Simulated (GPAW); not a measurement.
```cif
data_li
_symmetry_space_group_name_H-M 'P 1'
_symmetry_Int_Tables_number 1
_cell_length_a 9.0000
_cell_length_b 9.0000
_cell_length_c 29.7000
_cell_angle_alpha 90.000
_cell_angle_beta 90.000
_cell_angle_gamma 90.000
_cell_volume 2405.70
loop_
_atom_site_label
_atom_site_type_symbol
_atom_site_fract_x
_atom_site_fract_y
_atom_site_fract_z
_atom_site_occupancy
Li1 Li 0.50000 0.50000 0.04966 1
Li2 Li 0.50000 0.50000 0.14899 1
Li3 Li 0.50000 0.50000 0.24832 1
Li4 Li 0.50000 0.50000 0.34764 1
Li5 Li 0.50000 0.50000 0.44697 1
Li6 Li 0.50000 0.50000 0.55303 1
Li7 Li 0.50000 0.50000 0.65236 1
Li8 Li 0.50000 0.50000 0.75168 1
Li9 Li 0.50000 0.50000 0.85101 1
Li10 Li 0.50000 0.50000 0.95034 1
_calc_subject 'Conductance along a series: a Li chain with one bond drawn out'
_calc_method 'GPAW LCAO, PAW setups; Landauer transmission from Green's functions with principal layers (ASE), zero bias'
_calc_program 'GPAW 26.7.0'
_calc_settings_of_one_run 'stretch 0.2 Å, szp(dzp) basis, PBE, grid spacing 0.2 Å, smearing width 0.1 eV, energies (-3, 3, 0.075) eV, broadening 0.0001 eV, 13 k-points along the leads, period 8.85 Å, temperature 200 K, bias (0.1, 0.2, 0.5, 1, 1.5, 2) V'
_calc_cost '9 runs, 3.8 min in all on 1 thread of Arm Neoverse V1, shared host (the runs of this entry)'
_calc_notes 'The geometry was built from estimated bond lengths and not relaxed, so the numbers describe this model structure. The currents use the zero-bias T(E) throughout, which holds only while the bias is small against the distance to the nearest feature. Atomic orbitals end short of the vacuum, so tunnelling across a wide gap comes out too low.'
_calc_conductance_first_and_last_member '0.994 and 0.112 G₀'
_calc_largest_and_smallest '0.994 and 0.112 G₀'
```

[Logs are printed without paths, hosts, clocks, repeated set-up lines and the standing remarks that a program may print on its own settings, such as how far it seeks lower states.]

[Hosts, paths, dates, database ids (printed as entryN), source tags and the programs' standing remarks are cut or masked in the printed files.]
